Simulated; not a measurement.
WS2/WSe2 (heterobilayer), computed twice by G0W0.

The cell holds 6 atoms: 2 W, 2 S and 2 Se. Cell: a = 3.217 Å, b = 3.217 Å, c = 42.200 Å, α = 90.0°, β = 90.0°, γ = 120.0°. Regions: layer 1 (WS2), 3 atoms (1 W and 2 S); layer 2 (WSe2), 3 atoms (1 W and 2 Se). Vacuum lies along c.

```xyz
6
Lattice="3.2170 0.0000 0.0000 -1.6085 2.7860 0.0000 0.0000 0.0000 42.2000" Properties=species:S:1:pos:R:3
W     0.0000    1.8573   17.9011
S     1.6085    0.9287   19.4552
S     1.6085    0.9287   16.3458
W     1.6085    0.9287   24.1441
Se    0.0000    1.8573   25.8542
Se    0.0000    1.8573   22.4350
```

The structure was relaxed with PBE-D3(BJ). The runs that relaxed it are not among those shown. Spin-orbit coupling is left out unless a run names it. PAW set soft_1, made with PBE.

The first (start PBE, 9×9×1 mesh, 733 empty bands, screening to 90 eV; 1 × NVIDIA H100 80GB HBM3 (shared by 6 runs) with 3 threads of AMD EPYC 7R13 (Zen 3), shared host) gave, on its mesh: starting gap 0.98 eV, G0W0 gap 1.65 eV, mean of 1 + 4πα/V (set by the cell height) 3.75, 2.3 min.

The second gave: starting gap 0.98 eV, G0W0 gap 1.66 eV, mean of 1 + 4πα/V (set by the cell height) 3.82, 68 s.

Q: What was changed in the input? Choose among start, files, mesh, bands and cutoff, frequency model or another key.

Changed: empty bands from 733 to 303 and screening cutoff (eV) from 90.0 to 50. The starting gap stayed, which rules out the functional and points to the GW step. Other changes could give like numbers; this is the one that was made.

Limits: not at the basis limit; coarse mesh for a sheet; no spin-orbit coupling.

[Paths, hosts, dates, memory and timing lines, banners, echoed tables and standing remarks are left out of the program output.]

[Logs are printed without paths, hosts, clocks, repeated set-up lines and the standing remarks that a program may print on its own settings, such as how far it seeks lower states.]

[Runs of the session that timed out or met a known fault of the program may be left out.]

[Cells called generated may have been cut or substituted from an entry of the Crystallography Open Database or the Materials Project.]

[Hosts, paths, dates, database ids (printed as entryN), source tags and the programs' standing remarks are cut or masked in the printed files.]
